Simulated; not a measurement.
# Simulated STM of Ta(100)-p(2x2)-F, top site, part 2 of 3

Aim: Tersoff-Hamann images and vacuum spectra of Ta(100)-p(2x2)-F, top site.

Plane-wave DFT, PBE, built-in PAW (the session's first sound run).

So far, work function, upper face (eV): step 2 (relaxing the slab) 4.34.

## (3) Images and spectra

This step: plane-wave DFT, PBE, built-in PAW; Tersoff-Hamann images.

In the Tersoff-Hamann model the current follows the density of the states between the Fermi level and the bias, at the tip's place. That density is a faint tail, so the mesh is dense, empty bands are added and converged tightly, and narrow windows give the spectrum.

input.yaml

```yaml
crystal:
  lattice:
    - [6.62, 0.0, 0.0]
    - [0.0, 6.62, 0.0]
    - [0.0, 0.0, 25.9349548592]
  atoms:
    - { symbol: Ta, position: [0.0, 0.0, 0.3277430035] }
    - { symbol: Ta, position: [0.0, 0.5, 0.3277430035] }
    - { symbol: Ta, position: [0.5, 0.0, 0.3277430035] }
    - { symbol: Ta, position: [0.5, 0.5, 0.3277430035] }
    - { symbol: Ta, position: [0.25, 0.25, 0.3915564941] }
    - { symbol: Ta, position: [0.25, 0.75, 0.3915564941] }
    - { symbol: Ta, position: [0.75, 0.25, 0.3915564941] }
    - { symbol: Ta, position: [0.75, 0.75, 0.3915564941] }
    - { symbol: Ta, position: [0.0, 0.0, 0.4554989284] }
    - { symbol: Ta, position: [0.0, 0.5, 0.4560992738] }
    - { symbol: Ta, position: [0.5, 0.0, 0.4560992738] }
    - { symbol: Ta, position: [0.5, 0.5, 0.455597474] }
    - { symbol: Ta, position: [0.2479681534, 0.2479681534, 0.5213234563] }
    - { symbol: Ta, position: [0.2479681534, 0.7520318466, 0.5213234563] }
    - { symbol: Ta, position: [0.7520318466, 0.2479681534, 0.5213234563] }
    - { symbol: Ta, position: [0.7520318466, 0.7520318466, 0.5213234563] }
    - { symbol: Ta, position: [0.0, 0.0, 0.5862891472] }
    - { symbol: Ta, position: [0.0, 0.5, 0.5758805558] }
    - { symbol: Ta, position: [0.5, 0.0, 0.5758805558] }
    - { symbol: Ta, position: [0.5, 0.5, 0.5742986753] }
    - { symbol: F, position: [0.0, 0.0, 0.659984031] }
kpoints:
  mp_grid: { grid: [10, 10, 1] }
hamiltonian:
  xc: pbe
scf:
  occupations: { method: fermi_dirac, width: 0.05 }
  convergence: { dr2_threshold: 1.0e-09 }
  n_extra_bands: 39
efield:
  axis: 3
  dipole_correction: true
  ramp_position: 0.97
  ramp_width: 0.06
output:
  band_densities:
    - { e_range: [-0.1, 0] }
    - { e_range: [-0.5, 0] }
    - { e_range: [-1.0, 0] }
    - { e_range: [0, 0.1] }
    - { e_range: [0, 0.5] }
    - { e_range: [0, 1.0] }
    - { e_range: [-2.0, -1.8] }
    - { e_range: [-1.8, -1.6] }
    - { e_range: [-1.6, -1.4] }
    - { e_range: [-1.4, -1.2] }
    - { e_range: [-1.2, -1.0] }
    - { e_range: [-1.0, -0.8] }
    - { e_range: [-0.8, -0.6] }
    - { e_range: [-0.6, -0.4] }
    - { e_range: [-0.4, -0.2] }
    - { e_range: [-0.2, 0.0] }
    - { e_range: [0.0, 0.2] }
    - { e_range: [0.2, 0.4] }
    - { e_range: [0.4, 0.6] }
    - { e_range: [0.6, 0.8] }
    - { e_range: [0.8, 1.0] }
    - { e_range: [1.0, 1.2] }
    - { e_range: [1.2, 1.4] }
    - { e_range: [1.4, 1.6] }
    - { e_range: [1.6, 1.8] }
    - { e_range: [1.8, 2.0] }
  band_residual_tolerance: 0.0001
  dos: { projected: true, e_range: [-5, 4] }
  write_potential: true
  write_density: true
  volumetric_format: npy
basis:
  ecutwfc: "600 eV"
```

On the command line:

```console
> dft run input.yaml --threads 4 --pin off --max-ram 6144MiB --backend cpu --events-out ev --progress --plain --runs-dir out
```

Numbers of over 12 decimals in the logs are rounded to 6 here.

Log:

```text
[...]
Crystal: 21 atoms, lattice volume = 1136.584 Å³
Basis set: ecut = 600 eV, 37999 PW (Γ)
Bands: 173, of which v1, the nominal top of the filled ones, is band 134 counted from 1 (133 counted from 0)
Symmetry: 8 space group operations
[...]
k-points: 21 of 100
[...]
SCF iter   1: F=—  HF=-199441.613209 eV  |F-HF|=—  |Δ(HF+E_count)|=         —  Δρ=8.30e-3  dr2=1.12e1  ethr=1.77e-3  p=-0.206 e·Å  D=-3.29e-2 V/Å  ΔV_dip=0.85 eV  dr2_dipole=2.13e-1  V_vac-E_F(+/−)=4.95/4.10 eV  ⟨swp⟩=10.2  Hψ=17807  notcnv=0  defer=219
[...]
SCF iter  12: F=-199441.116987 eV  HF=-199441.116987 eV  |F-HF|=1.75e-10  |Δ(HF+E_count)|=  9.60e-10  Δρ=5.50e-8  dr2=1.02e-10  ethr=1.00e-12  p=-0.081 e·Å  D=-1.29e-2 V/Å  ΔV_dip=0.33 eV  dr2_dipole=7.04e-12  V_vac-E_F(+/−)=4.36/4.02 eV  ⟨swp⟩=3.6  Hψ=7195  notcnv=0
SCF 1 converged in 12 iterations: F = -199441.116987 eV  dr2 = 1.02e-10
[...]
SCF converged after 12 iterations
the last check of whether an eigenvalue changes by more than its tolerance under the output density was not made (no_room)
Free energy (F): -199441.116987 eV
[...]
Internal energy: -199440.965532 eV  (E = F + TS)
E sigma→0 (E₀):  -199441.041260 eV
Entropy (-TS):   -0.151455 eV (-7.212 meV/atom)
Fermi energy:    3.364596 eV
Dipole field:    D = -0.012867 V/Å  (p = -0.080819 e·Å, saw-weighted, corrected)
Work function:   Φ+ = 4.3569 eV   Φ− = 4.0232 eV
[...]
--- Band table (eV; the first three rows and the last of 21) ---
  k-point 0: bands = [... 130 lower, 3.3951, 3.3951, 3.8292, 3.8292, 3.9203, 3.9203, 4.0032, 4.0534, ... 35 higher]
  k-point 1: bands = [... 130 lower, 3.3427, 3.3603, 3.7106, 3.7692, 3.8831, 3.8950, 3.9610, 4.0195, ... 35 higher]
  k-point 2: bands = [... 130 lower, 3.3166, 3.4615, 3.5212, 3.5820, 3.6410, 3.7771, 3.8742, 3.9336, ... 35 higher]
  k-point 20: bands = [... 130 lower, 2.4921, 2.5296, 2.6046, 2.6155, 2.6155, 2.6711, 3.5819, 3.7866, ... 35 higher]
--- Band densities, each state counted as filled ---
  window                                       electrons  max residual (eV)  cut levels
  e_range: [-0.1, 0]                            1.340000             2.4e-6           0
  e_range: [-0.5, 0]                           10.720000             2.4e-6           0
  e_range: [-1, 0]                             24.500000             2.4e-6           0
  e_range: [0, 0.1]                             2.200000             1.4e-5           0
  e_range: [0, 0.5]                            11.060000             4.8e-5           0
  e_range: [0, 1]                              24.360000             4.8e-5           0
  e_range: [-2, -1.8]                           3.280000             1.2e-6           0
  e_range: [-1.8, -1.6]                         5.500000             1.4e-6           0
  e_range: [-1.6, -1.4]                         5.300000             1.9e-6           0
  e_range: [-1.4, -1.2]                         7.600000             1.9e-6           0
  e_range: [-1.2, -1]                           7.500000             2.1e-6           0
  e_range: [-1, -0.8]                           5.560000             2.0e-6           0
  e_range: [-0.8, -0.6]                         5.360000             2.0e-6           0
  e_range: [-0.6, -0.4]                         5.220000             2.2e-6           0
  e_range: [-0.4, -0.2]                         4.820000             2.0e-6           0
  e_range: [-0.2, 0]                            3.540000             2.4e-6           0
  e_range: [0, 0.2]                             3.640000             3.3e-5           0
  e_range: [0.2, 0.4]                           4.620000             4.8e-5           0
  e_range: [0.4, 0.6]                           6.400000             4.7e-5           0
  e_range: [0.6, 0.8]                           5.580000             2.5e-5           0
  e_range: [0.8, 1]                             4.120000             2.5e-5           0
  e_range: [1, 1.2]                             4.420000             2.0e-5           0
  e_range: [1.2, 1.4]                           2.700000             2.2e-5           0
  e_range: [1.4, 1.6]                           2.660000             3.2e-5           0
  e_range: [1.6, 1.8]                           4.280000             2.7e-5           0
  e_range: [1.8, 2]                             5.120000             3.6e-5           0
```

It took 11 min on 4 threads of Arm Neoverse N1, shared host; peak memory 5 GiB; 43 min of CPU time.

Numbers from this step:

```
energy at zero smearing        : -199441.0413 eV
work function, upper face      : 4.357 eV
work function, lower face      : 4.023 eV
dipole along the normal        : -0.08082 e·Å
decay constant at -0.1 V       : 1.126 Å⁻¹
decay constant at -0.5 V       : 1.167 Å⁻¹
decay constant at -1 V         : 1.197 Å⁻¹
decay constant at +0.1 V       : 1.102 Å⁻¹
decay constant at +0.5 V       : 1.066 Å⁻¹
decay constant at +1 V         : 1.019 Å⁻¹
step between the vacuum levels : 0.3337 eV
```

Tip height over the top atom over a1 and a2. Constant current at the density 1.147e-05 e/Å^3, sample bias +0.5 V.

Ten even steps from '0' (2.28 Å) to '9' (2.72 Å):
```
000000012234444443221000000
000000012334444443321000000
000000122344555544322100000
000001123445555554432110000
000011234456666665443211000
000112344566677666544321100
111223445667777776654432211
222234456677888877665443222
223344566788888888766544332
333445667888999988876654433
444456677889999998877665444
444556678899999999887665544
444556778899999999887765544
444556778899999999887765544
444556678899999999887665544
444456677889999998877665444
333445667888999988876654433
223344566788888888766544332
222234456677888877665443222
111223445667777776654432211
000112344566677666544321100
000011234456666665443211000
000001123445555554432110000
000000122344555544322100000
000000012334444443321000000
000000012234444443221000000
000000012234444443221000000
```
Columns: a1 from 0 to 0.963; rows upwards: a2 from 0 to 0.963.

Tip height over the top atom over a1 and a2. Constant current at the density 5.943e-05 e/Å^3, sample bias +1 V.

Ten even steps from '0' (2.33 Å) to '9' (2.67 Å):
```
100000012344555544321000000
000000012345555554321000000
000000012345566554321000000
000000123455666655432100000
000001123456677665432110000
000011234566777766543211000
111122345667788776654322111
222233456678888887665433222
333344566788899888766544333
444455667888999988876655444
445556678889999998887665554
555566778899999999887766555
555667788999999999988776655
555667788999999999988776655
555566778899999999887766555
445556678889999998887665554
444455667888999988876655444
333344566788899888766544333
222233456678888887665433222
111122345667788776654322111
000011234566777766543211000
000001123456677665432110000
000000123455666655432100000
000000012345566554321000000
000000012345555554321000000
100000012344555544321000000
110000012344555544321000001
```
Columns: a1 from 0 to 0.963; rows upwards: a2 from 0 to 0.963.

Tip height over the top atom over a1 and a2. Constant current at the density 1.659e-08 e/Å^3, sample bias -0.1 V.

Values in Å, 12 rows by 16 columns, each cell a mean:
```
3.94 3.93 3.92 3.91 3.92 3.93 3.95 3.96 3.97 3.96 3.94 3.92 3.91 3.92 3.93 3.93
3.92 3.92 3.92 3.92 3.94 3.96 3.98 4.00 4.00 3.99 3.97 3.95 3.93 3.92 3.92 3.92
3.91 3.92 3.93 3.95 3.98 4.01 4.03 4.05 4.05 4.05 4.02 4.00 3.97 3.94 3.92 3.91
3.92 3.93 3.95 3.99 4.02 4.06 4.08 4.10 4.11 4.10 4.07 4.04 4.01 3.97 3.94 3.92
3.94 3.95 3.98 4.02 4.06 4.10 4.12 4.14 4.14 4.14 4.11 4.08 4.04 4.00 3.97 3.95
3.96 3.97 4.00 4.04 4.08 4.11 4.14 4.16 4.16 4.15 4.13 4.10 4.06 4.02 3.98 3.96
3.95 3.96 3.99 4.03 4.07 4.11 4.14 4.15 4.16 4.15 4.13 4.09 4.06 4.01 3.98 3.96
3.93 3.94 3.97 4.01 4.05 4.08 4.11 4.13 4.13 4.12 4.10 4.07 4.03 3.99 3.96 3.94
3.91 3.92 3.94 3.97 4.00 4.03 4.06 4.08 4.08 4.07 4.05 4.02 3.99 3.95 3.93 3.92
3.91 3.92 3.92 3.94 3.96 3.99 4.01 4.03 4.03 4.02 4.00 3.98 3.95 3.93 3.92 3.91
3.93 3.92 3.92 3.92 3.93 3.94 3.97 3.98 3.98 3.98 3.96 3.94 3.92 3.92 3.92 3.93
3.94 3.93 3.92 3.91 3.91 3.92 3.94 3.96 3.96 3.95 3.93 3.92 3.91 3.92 3.93 3.94
```
Columns: a1 from 0 to 0.963; rows upwards: a2 from 0 to 0.963.

Tip height over the top atom over a1 and a2. Constant current at the density 2.464e-07 e/Å^3, sample bias -1 V.

Values in Å, 12 rows by 16 columns, each cell a mean:
```
3.90 3.89 3.88 3.88 3.89 3.92 3.95 3.97 3.98 3.96 3.94 3.91 3.88 3.87 3.88 3.89
3.88 3.88 3.88 3.89 3.92 3.96 3.99 4.01 4.02 4.00 3.98 3.94 3.91 3.89 3.88 3.88
3.87 3.88 3.90 3.93 3.97 4.01 4.05 4.07 4.07 4.06 4.03 4.00 3.96 3.92 3.89 3.88
3.90 3.92 3.94 3.99 4.03 4.07 4.10 4.12 4.12 4.11 4.09 4.05 4.01 3.97 3.93 3.91
3.94 3.96 3.99 4.03 4.07 4.11 4.14 4.16 4.17 4.16 4.13 4.10 4.06 4.01 3.97 3.95
3.96 3.98 4.01 4.05 4.10 4.13 4.16 4.18 4.18 4.17 4.15 4.12 4.08 4.03 4.00 3.97
3.96 3.97 4.00 4.05 4.09 4.13 4.16 4.17 4.18 4.17 4.14 4.11 4.07 4.03 3.99 3.96
3.93 3.94 3.97 4.01 4.06 4.10 4.13 4.15 4.15 4.14 4.12 4.08 4.04 3.99 3.96 3.93
3.89 3.90 3.92 3.96 4.01 4.04 4.08 4.10 4.10 4.09 4.06 4.03 3.99 3.94 3.91 3.89
3.87 3.88 3.89 3.91 3.95 3.99 4.02 4.04 4.05 4.03 4.01 3.97 3.93 3.90 3.88 3.87
3.89 3.88 3.88 3.88 3.91 3.94 3.97 3.99 3.99 3.98 3.96 3.92 3.89 3.88 3.88 3.88
3.90 3.89 3.88 3.87 3.88 3.91 3.94 3.96 3.97 3.96 3.93 3.90 3.88 3.87 3.88 3.90
```
Columns: a1 from 0 to 0.963; rows upwards: a2 from 0 to 0.963.

Density over a1 and a2. Constant height 4 Å over the top atom, sample bias -0.1 V.

Values in units of 1e-8 e/Å³, 12 rows by 16 columns, each cell a mean:
```
1.4 1.4 1.4 1.4 1.4 1.4 1.5 1.5 1.5 1.5 1.5 1.4 1.4 1.4 1.4 1.4
1.4 1.4 1.4 1.4 1.5 1.5 1.6 1.7 1.7 1.6 1.6 1.5 1.4 1.4 1.4 1.4
1.4 1.4 1.4 1.5 1.6 1.7 1.8 1.9 1.9 1.8 1.8 1.6 1.5 1.4 1.4 1.4
1.4 1.4 1.5 1.6 1.7 1.9 2.0 2.1 2.1 2.1 2.0 1.8 1.7 1.6 1.5 1.4
1.5 1.5 1.6 1.7 1.9 2.1 2.2 2.3 2.3 2.3 2.2 2.0 1.8 1.7 1.6 1.5
1.5 1.6 1.6 1.8 2.0 2.2 2.3 2.4 2.4 2.4 2.2 2.1 1.9 1.7 1.6 1.5
1.5 1.5 1.6 1.8 2.0 2.1 2.3 2.4 2.4 2.3 2.2 2.1 1.9 1.7 1.6 1.5
1.4 1.5 1.5 1.7 1.8 2.0 2.1 2.2 2.2 2.2 2.1 1.9 1.8 1.6 1.5 1.4
1.4 1.4 1.5 1.5 1.7 1.8 1.9 2.0 2.0 2.0 1.9 1.7 1.6 1.5 1.4 1.4
1.4 1.4 1.4 1.4 1.5 1.6 1.7 1.8 1.8 1.7 1.7 1.6 1.5 1.4 1.4 1.4
1.4 1.4 1.4 1.4 1.4 1.5 1.5 1.6 1.6 1.6 1.5 1.4 1.4 1.4 1.4 1.4
1.4 1.4 1.4 1.4 1.4 1.4 1.5 1.5 1.5 1.5 1.4 1.4 1.4 1.4 1.4 1.4
```
Columns: a1 from 0 to 0.963; rows upwards: a2 from 0 to 0.963.

Local density of states 4 A over the top atom against energy, zero at the Fermi level; values in e/(Å³ eV):

| energy (eV) | mean over the cell | over F (atom 21) | over Ta (atom 17) |
| --- | --- | --- | --- |
| -1.90 | 4.7e-9 | 5.2e-9 | 5.2e-9 |
| -1.70 | 1.2e-8 | 1.3e-8 | 1.3e-8 |
| -1.50 | 1.5e-8 | 1.5e-8 | 1.5e-8 |
| -1.30 | 3.3e-8 | 1.7e-8 | 1.7e-8 |
| -1.10 | 7.2e-8 | 9.1e-8 | 9.1e-8 |
| -0.90 | 8.0e-8 | 7.8e-8 | 7.8e-8 |
| -0.70 | 1.7e-7 | 1.3e-7 | 1.3e-7 |
| -0.50 | 4.3e-7 | 2.7e-7 | 2.7e-7 |
| -0.30 | 2.9e-7 | 2.4e-7 | 2.4e-7 |
| -0.10 | 2.7e-7 | 2.5e-7 | 2.5e-7 |
| -0.05 | 1.7e-7 | 1.5e-7 | 1.5e-7 |
| 0.05 | 5.0e-7 | 5.1e-7 | 5.1e-7 |
| 0.10 | 3.5e-7 | 3.1e-7 | 3.1e-7 |
| 0.30 | 4.6e-7 | 3.7e-7 | 3.7e-7 |
| 0.50 | 3.9e-6 | 2.7e-6 | 2.7e-6 |
| 0.70 | 6.6e-6 | 6.1e-6 | 6.1e-6 |
| 0.90 | 3.0e-6 | 2.0e-6 | 2.0e-6 |
| 1.10 | 7.4e-6 | 5.2e-6 | 5.2e-6 |
| 1.30 | 2.3e-6 | 1.6e-6 | 1.6e-6 |
| 1.50 | 5.4e-6 | 2.7e-6 | 2.7e-6 |
| 1.70 | 9.7e-6 | 4.6e-6 | 4.6e-6 |
| 1.90 | 9.0e-6 | 5.1e-6 | 5.1e-6 |

States from 0 to 0.1 eV. Table of planar mean of the window's density by height over the top atom:

| height over the top atom (Å) | planar mean of the window's density (e/Å³) |
| --- | --- |
| 1.50 | 1.2e-5 |
| 1.75 | 7.0e-6 |
| 2.00 | 4.1e-6 |
| 2.25 | 2.4e-6 |
| 2.50 | 1.4e-6 |
| 2.75 | 7.9e-7 |
| 3.00 | 4.6e-7 |
| 3.25 | 2.6e-7 |
| 3.50 | 1.5e-7 |
| 3.75 | 8.8e-8 |
| 4.00 | 5.0e-8 |
| 4.25 | 2.9e-8 |
| 4.50 | 1.7e-8 |
| 4.75 | 9.7e-9 |
| 5.00 | 5.6e-9 |
| 5.25 | 3.3e-9 |
| 5.50 | 1.9e-9 |
| 5.75 | 1.1e-9 |
| 6.00 | 7.0e-10 |
| 6.25 | 4.4e-10 |
| 6.50 | 3.0e-10 |
| 6.75 | 2.2e-10 |
| 7.00 | 1.8e-10 |

Projected DOS per atom over height of the atomic layer and energy from the Fermi level. Layers: Ta4 Ta4 Ta4 Ta4 Ta4 F from below.

Ten even steps from '_' (0.03 states/eV) to '@' (2.78 states/eV), each cell a mean:
```
..--====::__
..----::..__
::::::..::__
++::--..==__
++..::..==__
--....__==__
++..::..##__
@@--::::**__
++::..::--__
==--::----__
++--==--==__
++==**==++__
**++****++__
====::==--__
..::..::..__
--==--==--__
--==------__
----------__
..::--::..__
..::::::..__
__......____
____________
```
Columns: height of the atomic layer (Å) from 8.5 to 17.1 (not evenly spaced); rows upwards: energy from the Fermi level (eV) from -4.97 to 3.43.

Band density in the ca plane at fractional y = 0.000, with atoms of Ta and F within 0.2 Å of it.

Values in units of 1e-3 Å⁻³, 10 rows by 16 columns, each cell a mean:
```
9.6 7.4 2.2 5.5 5.2 3.2 5.9 6.8 1.8 3.3 0.0 0.0 0.0 0.0 0.0 0.0
3.3 4.1 2.5 2.6 3.0 3.5 3.4 2.4 0.6 0.1 0.0 0.0 0.0 0.0 0.0 0.0
1.7 1.8 1.9 2.2 2.0 2.0 1.1 1.3 0.6 0.0 0.0 0.0 0.0 0.0 0.0 0.0
3.0 2.0 1.5 2.6 2.3 1.4 2.7 2.8 0.8 0.1 0.0 0.0 0.0 0.0 0.0 0.0
5.7 5.4 0.9 3.3 3.1 1.1 4.5 4.2 0.7 0.1 0.0 0.0 0.0 0.0 0.0 0.0
5.4 4.2 1.1 3.7 3.6 1.2 4.8 4.5 0.7 0.1 0.0 0.0 0.0 0.0 0.0 0.0
2.2 1.6 1.6 2.2 1.8 1.5 1.7 2.0 0.7 0.1 0.0 0.0 0.0 0.0 0.0 0.0
1.8 2.3 2.1 2.2 2.2 2.5 1.4 1.3 0.5 0.0 0.0 0.0 0.0 0.0 0.0 0.0
5.1 5.1 2.5 3.2 3.6 3.7 4.7 3.7 0.8 0.4 0.0 0.0 0.0 0.0 0.0 0.0
9.4 8.0 2.1 5.7 5.1 2.8 4.8 6.4 2.0 4.4 0.0 0.0 0.0 0.0 0.0 0.0
```
Columns run along c (16.0 Å, from fractional 0.31 to 0.93 of the cell), rows up along a (6.6 Å). Atoms in or near the plane, at fractional coordinates: Ta at (0.33, 0.00), Ta at (0.33, 0.50), Ta at (0.46, 0.00), Ta at (0.46, 0.50), Ta at (0.59, 0.00), Ta at (0.58, 0.50), F at (0.66, 0.00).

Band density in the ca plane at fractional y = 0.000, with atoms of Ta and F within 0.2 Å of it.

Values in units of 1e-2 Å⁻³, 10 rows by 16 columns, each cell a mean:
```
5.5 5.3 1.8 4.5 3.8 2.6 3.1 4.6 0.9 1.3 0.0 0.0 0.0 0.0 0.0 0.0
2.0 2.0 1.7 2.1 2.5 2.3 2.2 2.1 0.3 0.1 0.0 0.0 0.0 0.0 0.0 0.0
1.2 1.3 1.4 2.0 1.9 1.3 1.2 1.2 0.4 0.0 0.0 0.0 0.0 0.0 0.0 0.0
3.0 2.7 1.5 2.4 2.0 1.2 2.2 2.2 0.6 0.1 0.0 0.0 0.0 0.0 0.0 0.0
5.3 4.8 1.0 2.7 2.4 0.9 3.5 3.4 0.6 0.1 0.0 0.0 0.0 0.0 0.0 0.0
5.4 4.4 1.2 3.1 2.7 1.0 3.8 3.6 0.6 0.1 0.0 0.0 0.0 0.0 0.0 0.0
2.0 2.0 1.5 2.1 1.8 1.2 1.5 1.6 0.5 0.1 0.0 0.0 0.0 0.0 0.0 0.0
1.2 1.3 1.4 1.9 2.0 1.5 1.3 1.3 0.3 0.0 0.0 0.0 0.0 0.0 0.0 0.0
3.0 2.6 1.8 2.6 2.9 2.5 2.7 2.9 0.4 0.2 0.0 0.0 0.0 0.0 0.0 0.0
5.7 6.5 1.6 4.5 3.4 2.4 2.7 4.5 1.3 2.0 0.0 0.0 0.0 0.0 0.0 0.0
```
Columns run along c (16.0 Å, from fractional 0.31 to 0.93 of the cell), rows up along a (6.6 Å). Atoms in or near the plane, at fractional coordinates: Ta at (0.33, 0.00), Ta at (0.33, 0.50), Ta at (0.46, 0.00), Ta at (0.46, 0.50), Ta at (0.59, 0.00), Ta at (0.58, 0.50), F at (0.66, 0.00).

Band density in the ca plane at fractional y = 0.000, with atoms of Ta and F within 0.2 Å of it.

Ten steps, logarithmic in the rise over the least value, from '0' (0.00 Å⁻³) to '9' (0.18 Å⁻³), each cell a mean:
```
98998766799987777778985378520000000000000000
89887767898888777788885244310000000000000000
77776667776777777777764211100000000000000000
66666567776677766666654210000000000000000000
66665567776666666666654321000000000000000000
67776667776677666666655321000000000000000000
88887767787777777877775421000000000000000000
99998766788987778988986431000000000000000000
98998765688876678988987532100000000000000000
99998766788986678988987531100000000000000000
99887767788887778888876431000000000000000000
77777667777777667766665421000000000000000000
66666567776666666666654321000000000000000000
66665567776667666666654310000000000000000000
67766667776677776777654210000000000000000000
88887767887887777788874223200000000000000000
99998766899987777788985266410000000000000000
98999765798876777777885488620000000000000000
```
Columns run along c (16.0 Å, from fractional 0.31 to 0.93 of the cell), rows up along a (6.6 Å). Atoms in or near the plane, at fractional coordinates: Ta at (0.33, 0.00), Ta at (0.33, 0.50), Ta at (0.46, 0.00), Ta at (0.46, 0.50), Ta at (0.59, 0.00), Ta at (0.58, 0.50), F at (0.66, 0.00).

By hand: a state at energy E under a flat barrier decays with κ = 0.512 √(barrier in eV) Å⁻¹. For the window at +0.1 V the mean barrier is 4.36 − (+0.05) = 4.31 eV, so κ = 1.06 Å⁻¹ for states at the zone centre; the fit gives 1.10 Å⁻¹. It is larger, as for states with momentum along the surface, which decay faster.

Over the biases and setpoints the corrugation runs from 0.067 to 0.45 Å.

(Continued in part 3 of 3.)

[Logs are printed without paths, hosts, clocks, repeated set-up lines and the standing remarks that a program may print on its own settings, such as how far it seeks lower states.]

[Hosts, paths, dates, database ids (printed as entryN), source tags and the programs' standing remarks are cut or masked in the printed files.]
